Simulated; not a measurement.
# Dielectric response of RbCl (001) films, part 3 of 5

How well do thin rocksalt RbCl (001) films screen a perpendicular field?

Plane-wave DFT, PBE, built-in PAW (set soft_1); PAW set soft_1 (the session's first sound run).

So far. Step 9 (Response with the atoms relaxed, 6 atoms, units 3): The induced dipole is that of a conductor 9.53 Å thick. Step 10 (Relaxation, 10 atoms, units 5): The gap is 4.78 eV, with the valence edge 6.01 eV and the conduction edge 1.23 eV under the upper vacuum level.

**11. Single point on the relaxed film, 10 atoms, units 5**

The next thickness, treated alike, so that differences show the interior and the faces cancel.

File input.yaml:

```yaml
crystal:
  lattice:
    - [4.65276262, 0.0, 0.0]
    - [0.0, 4.65276262, 0.0]
    - [0.0, 0.0, 31.16]
  atoms:
    - { symbol: Rb, position: [0.5, 0.5, 0.2848718186] }
    - { symbol: Cl, position: [0.0, 0.0, 0.2841987441] }
    - { symbol: Rb, position: [0.0, 0.0, 0.3917213385] }
    - { symbol: Cl, position: [0.5, 0.5, 0.3917596416] }
    - { symbol: Rb, position: [0.5, 0.5, 0.4999999949] }
    - { symbol: Cl, position: [0.0, 0.0, 0.5000000004] }
    - { symbol: Rb, position: [0.0, 0.0, 0.6082786507] }
    - { symbol: Cl, position: [0.5, 0.5, 0.6082403699] }
    - { symbol: Rb, position: [0.5, 0.5, 0.7151281766] }
    - { symbol: Cl, position: [0.0, 0.0, 0.7158012648] }
kpoints:
  mp_grid: { grid: [6, 6, 1] }
hamiltonian:
  xc: pbe
  pseudopotentials: { kind: paw, paw: { folder: soft_1 } }
scf:
  occupations: { method: fixed }
  convergence: { dr2_threshold: 1.0e-09 }
efield:
  axis: 3
  dipole_correction: true
  ramp_position: 0.97
  ramp_width: 0.06
output:
  eigenvalues: true
  write_potential: true
  write_density: true
  volumetric_format: npy
  elf: true
```

Command:

```console
$ dft run input.yaml --threads 4 --pin off --max-ram 8192MiB --backend cpu --events-out ev --progress --plain --runs-dir out
```

Numbers of over 12 decimals in the logs are rounded to 6 here.

Output:

```text
[...]
Crystal: 10 atoms, lattice volume = 674.558 Å³
Basis set: ecut = 420 eV, 13161 PW (Γ)
Bands: 50, of which v1, the nominal top of the filled ones, is band 40 counted from 1 (39 counted from 0)
Symmetry: 8 space group operations
k-points: 10 of 36
[...]
k-point 1: bands = [... 36 lower, -2.3926, -2.3459, -2.3083, -2.3077, 2.8797, 2.9960, 3.4765, 4.0436, ... 6 higher]
  k-point 2: bands = [... 36 lower, -2.4453, -2.4451, -2.4071, -2.3790, 3.6217, 3.6704, 4.2376, 4.7322, ... 6 higher]
  k-point 9: bands = [... 36 lower, -2.3940, -2.3940, -2.3513, -2.3146, 4.0097, 4.0097, 4.4359, 4.4359, ... 6 higher]
[key lines of the parts left out:]
SCF converged after 10 iterations
Free energy (F): -21753.620315 eV
Fermi energy:    -2.236118 eV
Dipole field:    D = -0.000000 V/Å  (p = -0.000002 e·Å, saw-weighted, corrected)
Work function:   Φ+ = 6.0126 eV   Φ− = 6.0126 eV
```

Run time: 12 s. Hardware: 4 threads of Arm Neoverse V1, shared host; peak memory 1.1 GiB; 45 s of CPU time.

The gap is 4.78 eV, with the valence edge 6.01 eV and the conduction edge 1.23 eV under the upper vacuum level.

**12. Atoms held, 10 atoms, units 5, field 0.05 V/Å**

input.yaml, as its differences from that of step 11:

```diff
@@ -23,3 +23,3 @@
   occupations: { method: fixed }
-  convergence: { dr2_threshold: 1.0e-09 }
+  convergence: { dr2_threshold: 1.0e-10 }
 efield:
@@ -29,4 +29,4 @@
   ramp_width: 0.06
+  amplitude: 0.05
 output:
-  eigenvalues: true
   write_potential: true
@@ -34,2 +34 @@
   volumetric_format: npy
-  elf: true
```

Output:

```text
[...]
Crystal: 10 atoms, lattice volume = 674.558 Å³
Basis set: ecut = 420 eV, 13161 PW (Γ)
Bands: 50, of which v1, the nominal top of the filled ones, is band 40 counted from 1 (39 counted from 0)
Symmetry: 8 space group operations
k-points: 10 of 36
[...]
k-point 0: bands = [... 36 lower, -2.3282, -2.2548, -2.0926, -2.0926, 2.4449, 2.7742, 3.1802, 3.6905, ... 6 higher]
  k-point 1: bands = [... 36 lower, -2.4000, -2.2680, -2.2395, -2.1636, 2.7478, 3.0980, 3.4710, 3.9602, ... 6 higher]
  k-point 2: bands = [... 36 lower, -2.5243, -2.4755, -2.3003, -2.2566, 3.4315, 3.8445, 4.2213, 4.6222, ... 6 higher]
  k-point 9: bands = [... 36 lower, -2.4641, -2.2593, -2.2593, -2.1924, 3.9929, 3.9929, 4.4388, 4.4388, ... 6 higher]
[key lines of the parts left out:]
SCF converged after 11 iterations
Free energy (F): -21753.621757 eV
Fermi energy:    -2.092599 eV
Dipole field:    D = 0.015469 V/Å  (p = 0.057666 e·Å, saw-weighted, corrected)
```

Wall time 12 s (4 threads); peak memory 1.1 GiB.

The dipole is 0.0577 e·Å, and the gap on the mesh 4.537 eV.

**13. Atoms held, 10 atoms, units 5, field -0.05 V/Å**

input.yaml, as its differences from that of step 12:

```diff
@@ -29,3 +29,3 @@
   ramp_width: 0.06
-  amplitude: 0.05
+  amplitude: -0.05
 output:
```

Output:

```text
[...]
Crystal: 10 atoms, lattice volume = 674.558 Å³
Basis set: ecut = 420 eV, 13161 PW (Γ)
Bands: 50, of which v1, the nominal top of the filled ones, is band 40 counted from 1 (39 counted from 0)
Symmetry: 8 space group operations
k-points: 10 of 36
[...]
k-point 0: bands = [... 36 lower, -2.3282, -2.2548, -2.0926, -2.0926, 2.4449, 2.7742, 3.1802, 3.6905, ... 6 higher]
  k-point 1: bands = [... 36 lower, -2.4000, -2.2680, -2.2395, -2.1637, 2.7478, 3.0980, 3.4710, 3.9602, ... 6 higher]
  k-point 2: bands = [... 36 lower, -2.5243, -2.4755, -2.3003, -2.2566, 3.4316, 3.8445, 4.2213, 4.6222, ... 6 higher]
  k-point 9: bands = [... 36 lower, -2.4641, -2.2593, -2.2593, -2.1924, 3.9929, 3.9929, 4.4388, 4.4388, ... 6 higher]
[key lines of the parts left out:]
SCF converged after 11 iterations
Free energy (F): -21753.621757 eV
Fermi energy:    -2.092603 eV
Dipole field:    D = -0.015469 V/Å  (p = -0.057667 e·Å, saw-weighted, corrected)
```

It took 12 s on 4 threads; peak memory 1.1 GiB.

The dipole is -0.0577 e·Å, and the gap on the mesh 4.538 eV.

**14. Response with the atoms held, 10 atoms, units 5**

This step: plane-wave DFT, PBE, built-in PAW (set soft_1); response to a field along the normal, atoms held; PAW set soft_1.

Local field over the applied field, running mean. From the potentials at -0.05 and 0.05 V/Å; running mean over 3.29 Å, taken twice. Table of local field over applied field by z:

```tsv
z (Å)	local field over applied field
4.0	0.962
4.5	0.988
5.0	0.970
5.5	0.936
6.0	0.883
6.5	0.814
7.0	0.735
7.5	0.653
8.0	0.577
8.5	0.514
9.0	0.469
9.5	0.443
10.0	0.431
10.5	0.428
11.0	0.428
11.5	0.429
12.0	0.431
12.5	0.433
13.0	0.434
13.5	0.435
14.0	0.436
14.5	0.436
15.0	0.436
15.5	0.436
16.0	0.436
16.5	0.436
17.0	0.436
17.5	0.436
18.0	0.435
18.5	0.433
19.0	0.432
19.5	0.430
20.0	0.428
20.5	0.428
21.0	0.430
21.5	0.438
22.0	0.459
22.5	0.497
23.0	0.555
23.5	0.628
24.0	0.708
24.5	0.790
25.0	0.863
25.5	0.921
26.0	0.961
26.5	0.983
```

The induced dipole is that of a conductor 9.64 Å thick.

**15. Relaxing in the field, 10 atoms, units 5, field 0.05 V/Å**

This step: plane-wave DFT, PBE, built-in PAW (set soft_1); PAW set soft_1.

The same pair of relaxations in the field for this thickness.

input.yaml, as its differences from that of step 13:

```diff
@@ -29,3 +29,6 @@
   ramp_width: 0.06
-  amplitude: -0.05
+  amplitude: 0.05
+relax:
+  f_tol: 0.0006
+  max_steps: 70
 output:
```

Output:

```text
[...]
Crystal: 10 atoms, lattice volume = 674.558 Å³
Basis set: ecut = 420 eV, 13161 PW (Γ), exchange–correlation on 64×64×432 points (8 copies of the dense FFT grid, shifted against one another)
Bands: 50, of which v1, the nominal top of the filled ones, is band 40 counted from 1 (39 counted from 0)
Symmetry: 8 space group operations
k-points: 10 of 36
[...]
- { symbol: Rb, position: [1.6494907513577432e-19, 0.0, 0.391848] }
    - { symbol: Cl, position: [0.5, 0.5, 0.391623] }
    - { symbol: Rb, position: [0.5, 0.5, 0.500208] }
    - { symbol: Cl, position: [-2.6799799078280075e-19, 0.0, 0.499794] }
    - { symbol: Rb, position: [1.9888301175430176e-19, 0.0, 0.608431] }
    - { symbol: Cl, position: [0.5, 0.5, 0.608130] }
    - { symbol: Rb, position: [0.5, 0.5, 0.715454] }
    - { symbol: Cl, position: [-3.7390408738207125e-19, 0.0, 0.715514] }
[key lines of the parts left out:]
SCF converged after 6 iterations
Free energy (F): -21753.622557 eV
Fermi energy:    -2.192556 eV
Dipole field:    D = 0.024275 V/Å  (p = 0.090494 e·Å, saw-weighted, corrected)
```

Elapsed: 23 s, on 4 threads; peak memory 1 GiB.

Step by step:

```tsv
step	energy less that of the first step (eV)	largest force component (eV/Å)
1	0.0000	0.0252
2	-0.0008	0.0082
3	-0.0008	0.0005
```

Forces are held to the 8 operations that the run works with; a distortion that breaks them can't arise in this run.

The atoms that moved most (Å):

```tsv
atom	dx	dy	dz	length
Cl2	0.000	0.000	-0.010	0.010
Rb9	0.000	0.000	0.010	0.010
Cl10	0.000	0.000	-0.009	0.009
Rb1	0.000	0.000	0.008	0.008
Rb5	0.000	0.000	0.006	0.006
Cl6	0.000	0.000	-0.006	0.006
```

The relaxed structure:

```cif
data_structure
_symmetry_space_group_name_H-M 'P 1'
_symmetry_Int_Tables_number 1
_cell_length_a 4.6528
_cell_length_b 4.6528
_cell_length_c 31.1600
_cell_angle_alpha 90.000
_cell_angle_beta 90.000
_cell_angle_gamma 90.000
_cell_volume 674.56
loop_
_atom_site_label
_atom_site_type_symbol
_atom_site_fract_x
_atom_site_fract_y
_atom_site_fract_z
_atom_site_occupancy
Rb1 Rb 0.50000 0.50000 0.28513 1
Cl2 Cl 0.00000 0.00000 0.28387 1
Rb3 Rb 0.00000 0.00000 0.39185 1
Cl4 Cl 0.50000 0.50000 0.39162 1
Rb5 Rb 0.50000 0.50000 0.50021 1
Cl6 Cl 0.00000 0.00000 0.49979 1
Rb7 Rb 0.00000 0.00000 0.60843 1
Cl8 Cl 0.50000 0.50000 0.60813 1
Rb9 Rb 0.50000 0.50000 0.71545 1
Cl10 Cl 0.00000 0.00000 0.71551 1
```

The relaxation took 3 steps and lowered the energy by 8.2e-4 eV; the largest force on the free atoms ends at 5.1e-4 eV/Å.

The dipole is 0.0905 e·Å, and the gap on the mesh 4.714 eV.

**16. Relaxing in the field, 10 atoms, units 5, field -0.05 V/Å**

The opposite sign, again from the field-free geometry; the difference of the two cancels what relaxes without a field.

input.yaml, as its differences from that of step 15:

```diff
@@ -29,3 +29,3 @@
   ramp_width: 0.06
-  amplitude: 0.05
+  amplitude: -0.05
 relax:
```

Output:

```text
[...]
Crystal: 10 atoms, lattice volume = 674.558 Å³
Basis set: ecut = 420 eV, 13161 PW (Γ), exchange–correlation on 64×64×432 points (8 copies of the dense FFT grid, shifted against one another)
Bands: 50, of which v1, the nominal top of the filled ones, is band 40 counted from 1 (39 counted from 0)
Symmetry: 8 space group operations
k-points: 10 of 36
[...]
- { symbol: Rb, position: [-1.988612810232826e-19, 0.0, 0.391569] }
    - { symbol: Cl, position: [0.5, 0.5, 0.391870] }
    - { symbol: Rb, position: [0.5, 0.5, 0.499792] }
    - { symbol: Cl, position: [2.6799660332584686e-19, 0.0, 0.500206] }
    - { symbol: Rb, position: [-1.6492702227839155e-19, 0.0, 0.608152] }
    - { symbol: Cl, position: [0.5, 0.5, 0.608377] }
    - { symbol: Rb, position: [0.5, 0.5, 0.714873] }
    - { symbol: Cl, position: [4.2775675755596274e-19, 0.0, 0.716130] }
[key lines of the parts left out:]
SCF converged after 6 iterations
Free energy (F): -21753.622557 eV
Fermi energy:    -2.192549 eV
Dipole field:    D = -0.024276 V/Å  (p = -0.090496 e·Å, saw-weighted, corrected)
```

Elapsed: 23 s, on 4 threads; peak memory 1 GiB.

The steps of the relaxation:

```tsv
step	energy less that of the first step (eV)	largest force component (eV/Å)
1	0.0000	0.0252
2	-0.0008	0.0082
3	-0.0008	0.0005
```

Forces are held to the 8 operations that the run works with; a distortion that breaks them can't arise in this run.

The atoms that moved most (Å):

```tsv
atom	dx	dy	dz	length
Cl10	0.000	0.000	0.010	0.010
Rb1	0.000	0.000	-0.010	0.010
Cl2	0.000	0.000	0.009	0.009
Rb9	0.000	0.000	-0.008	0.008
Rb5	0.000	0.000	-0.006	0.006
Cl6	0.000	0.000	0.006	0.006
```

The relaxation took 3 steps and lowered the energy by 8.2e-4 eV; the largest force on the free atoms ends at 5.1e-4 eV/Å.

The dipole is -0.0905 e·Å, and the gap on the mesh 4.714 eV.

**17. Response with the atoms relaxed, 10 atoms, units 5**

This step: plane-wave DFT, PBE, built-in PAW (set soft_1); response to a field along the normal, atoms relaxed; PAW set soft_1.

Local field over the applied field, running mean. From the potentials at -0.05 and 0.05 V/Å; running mean over 3.29 Å, taken twice. The local field over applied field by z:

z (Å), local field over applied field and a bar from the least value:
```
        4      0.969 ##############################
        5      0.960 ##############################
        6      0.834 ##########################
        7      0.538 #################
        8      0.255 ########
        9     -0.011 
       10      0.058 ##
       11      0.128 ####
       12      0.214 #######
       13      0.202 ######
       14      0.172 ######
       15      0.142 #####
       16      0.131 ####
       17      0.166 #####
       18      0.199 ######
       19      0.229 #######
       20      0.139 #####
       21      0.068 ##
       22      0.001 
       23      0.216 #######
       24      0.490 ###############
       25      0.781 ########################
       26      0.963 ##############################
```

The induced dipole is that of a conductor 15.13 Å thick.

**18. Relaxing the film, 16 atoms, units 8**

This step: plane-wave DFT, PBE, built-in PAW (set soft_1); PAW set soft_1.

System of this step: RbCl (001), 8 units. The cell holds 16 atoms: 8 Rb and 8 Cl. Cell: a = 4.653 Å, b = 4.653 Å, c = 41.030 Å, α = 90.0°, β = 90.0°, γ = 90.0°. It derives from RbCl (rocksalt RbCl). Vacuum lies along c.

The next thickness, treated alike, so that differences show the interior and the faces cancel.

File input.yaml:

```yaml
crystal:
  lattice:
    - [4.65276262, 0.0, 0.0]
    - [0.0, 4.65276262, 0.0]
    - [0.0, 0.0, 41.03]
  atoms:
    - { symbol: Rb, position: [0.5, 0.5, 0.2193516939] }
    - { symbol: Cl, position: [0.0, 0.0, 0.2193516939] }
    - { symbol: Rb, position: [0.0, 0.0, 0.2995369242] }
    - { symbol: Cl, position: [0.5, 0.5, 0.2995369242] }
    - { symbol: Rb, position: [0.5, 0.5, 0.3797221545] }
    - { symbol: Cl, position: [0.0, 0.0, 0.3797221545] }
    - { symbol: Rb, position: [0.0, 0.0, 0.4599073848] }
    - { symbol: Cl, position: [0.5, 0.5, 0.4599073848] }
    - { symbol: Rb, position: [0.5, 0.5, 0.5400926152] }
    - { symbol: Cl, position: [0.0, 0.0, 0.5400926152] }
    - { symbol: Rb, position: [0.0, 0.0, 0.6202778455] }
    - { symbol: Cl, position: [0.5, 0.5, 0.6202778455] }
    - { symbol: Rb, position: [0.5, 0.5, 0.7004630758] }
    - { symbol: Cl, position: [0.0, 0.0, 0.7004630758] }
    - { symbol: Rb, position: [0.0, 0.0, 0.7806483061] }
    - { symbol: Cl, position: [0.5, 0.5, 0.7806483061] }
kpoints:
  mp_grid: { grid: [6, 6, 1] }
hamiltonian:
  xc: pbe
  pseudopotentials: { kind: paw, paw: { folder: soft_1 } }
scf:
  occupations: { method: fixed }
  convergence: { dr2_threshold: 1.0e-09 }
efield:
  axis: 3
  dipole_correction: true
  ramp_position: 0.97
  ramp_width: 0.06
relax:
  f_tol: 0.003
  max_steps: 100
output:
  write_potential: true
  write_density: true
  volumetric_format: npy
```

Output:

```text
[...]
Crystal: 16 atoms, lattice volume = 888.226 Å³
Basis set: ecut = 420 eV, 17297 PW (Γ), exchange–correlation on 64×64×576 points (8 copies of the dense FFT grid, shifted against one another)
Bands: 80, of which v1, the nominal top of the filled ones, is band 64 counted from 1 (63 counted from 0)
Symmetry: 8 space group operations
k-points: 10 of 36
[...]
- { symbol: Rb, position: [0.5, 0.5, 0.541072] }
    - { symbol: Cl, position: [0, 0.0, 0.541084] }
    - { symbol: Rb, position: [0, 0.0, 0.623227] }
    - { symbol: Cl, position: [0.5, 0.5, 0.623217] }
    - { symbol: Rb, position: [0.5, 0.5, 0.705470] }
    - { symbol: Cl, position: [0, 0.0, 0.705446] }
    - { symbol: Rb, position: [0, 0.0, 0.786633] }
    - { symbol: Cl, position: [0.5, 0.5, 0.787135] }
[key lines of the parts left out:]
SCF converged after 6 iterations
Free energy (F): -34805.953234 eV
Fermi energy:    -1.422801 eV
Dipole field:    D = 0.000000 V/Å  (p = 0.000000 e·Å, saw-weighted, corrected)
Work function:   Φ+ = 6.0122 eV   Φ− = 6.0122 eV
```

Elapsed: 98 s, on 4 threads; peak memory 1.7 GiB.

Step by step:

```tsv
step	energy less that of the first step (eV)	largest force component (eV/Å)
1	0.0000	0.0591
2	-0.0173	0.0258
3	-0.0242	0.0272
4	-0.0267	0.0181
5	-0.0270	0.0038
6	-0.0270	0.0002
```

The run keeps the 8 symmetry operations that it works with, so distortions that break them were not tested.

The atoms that moved most (Å):

```tsv
atom	dx	dy	dz	length
Cl2	0.000	0.000	-0.266	0.266
Cl16	0.000	0.000	0.266	0.266
Rb15	0.000	0.000	0.246	0.246
Rb1	0.000	0.000	-0.246	0.246
Rb13	0.000	0.000	0.205	0.205
Rb3	0.000	0.000	-0.205	0.205
Cl4	0.000	0.000	-0.204	0.204
Cl14	0.000	0.000	0.204	0.204
```

The electron's electrostatic potential energy less the highest filled level oscillates, so the rows of the table below give means over windows of 3.35 Å about each position, cut where the curve ends. Its maxima inside the range that stand out by 2 % of the span (Å: eV): 10.4: 0.682, 13.8: 0.843, 17.1: 0.827, 20.5: 0.829, 23.9: 0.827, 27.2: 0.843, 30.6: 0.682. Its minima: 9.1: 0.482, 12.1: 0.463, 15.4: 0.463, 18.8: 0.463, 22.2: 0.463, 25.6: 0.463, 28.9: 0.463, 31.9: 0.482.

Running mean over 3.29 Å of the planar mean; the ramp of the sawtooth is left out. The electron's electrostatic potential energy less the highest filled level by z; means over each step:

```tsv
z (Å)	electron's electrostatic potential energy less the highest filled level (eV)
5.24	5.81
8.59	1.01
11.94	0.557
15.29	0.587
18.64	0.585
21.99	0.584
25.34	0.586
28.69	0.576
32.04	0.708
35.39	5.46
```

The relaxation took 6 steps and lowered the energy by 0.027 eV; the largest force on the free atoms ends at 2.4e-4 eV/Å.

The gap is 4.79 eV, with the valence edge 6.01 eV and the conduction edge 1.22 eV under the upper vacuum level.

**19. Side by side**

Times are for 4 threads of Arm Neoverse V1, shared host. Results by setting:

```tsv
no.	units	gap by band count (eV)	electron affinity, upper face (eV)	time	memory (GiB)
1	3	4.758	1.248	13 s	0.74
2	5	4.779	1.234	29 s	1.1
3	8	4.788	1.224	98 s	1.7
```

The runs together. The valence density, planar mean by z:

```tsv
z (Å)	3 (e/Å³)	5 (e/Å³)	8 (e/Å³)
5.0	1.4e-5	1.8e-5	2.6e-5
5.5	5.8e-5	7.3e-5	1.0e-4
6.0	2.3e-4	3.0e-4	4.2e-4
6.5	1.0e-3	0.00129	0.00182
7.0	0.00452	0.00594	0.00867
7.5	0.0225	0.0298	0.0457
8.0	0.124	0.160	0.225
8.5	0.396	0.427	0.461
9.0	0.484	0.478	0.462
9.5	0.339	0.291	0.219
10.0	0.0885	0.0690	0.0471
10.5	0.0238	0.0226	0.0235
11.0	0.0427	0.0561	0.0824
11.5	0.198	0.247	0.319
12.0	0.456	0.470	0.481
12.5	0.470	0.451	0.408
13.0	0.244	0.197	0.138
13.5	0.0535	0.0424	0.0303
14.0	0.0226	0.0232	0.0280
14.5	0.0683	0.0829	0.122
15.0	0.291	0.323	0.388
15.5	0.479	0.482	0.482
16.0	0.431	0.407	0.346
16.5	0.158	0.137	0.0920
17.0	0.0301	0.0308	0.0242
17.5	0.00577	0.0280	0.0383
18.0	0.00126	0.122	0.179
18.5	3.0e-4	0.391	0.439
19.0	7.2e-5	0.482	0.474
19.5	1.8e-5	0.342	0.268
20.0	4.5e-6	0.0924	0.0615
20.5	1.2e-6	0.0241	0.0215
21.0	0	0.0427	0.0565
21.5	0	0.199	0.251
22.0	0	0.452	0.471
22.5	0	0.469	0.450
23.0	0	0.246	0.194
23.5	0	0.0520	0.0411
24.0	0	0.00997	0.0233
```

(Continued in part 4 of 5.)

[Logs are printed without paths, hosts, clocks, repeated set-up lines and the standing remarks that a program may print on its own settings, such as how far it seeks lower states.]

[Hosts, paths, dates, database ids (printed as entryN), source tags and the programs' standing remarks are cut or masked in the printed files.]

[Maps of the electrostatic potential energy from the program leave out the sawtooth potential of an applied field or a dipole correction, so their vacuum need not be flat; planar profiles and work functions include it.]
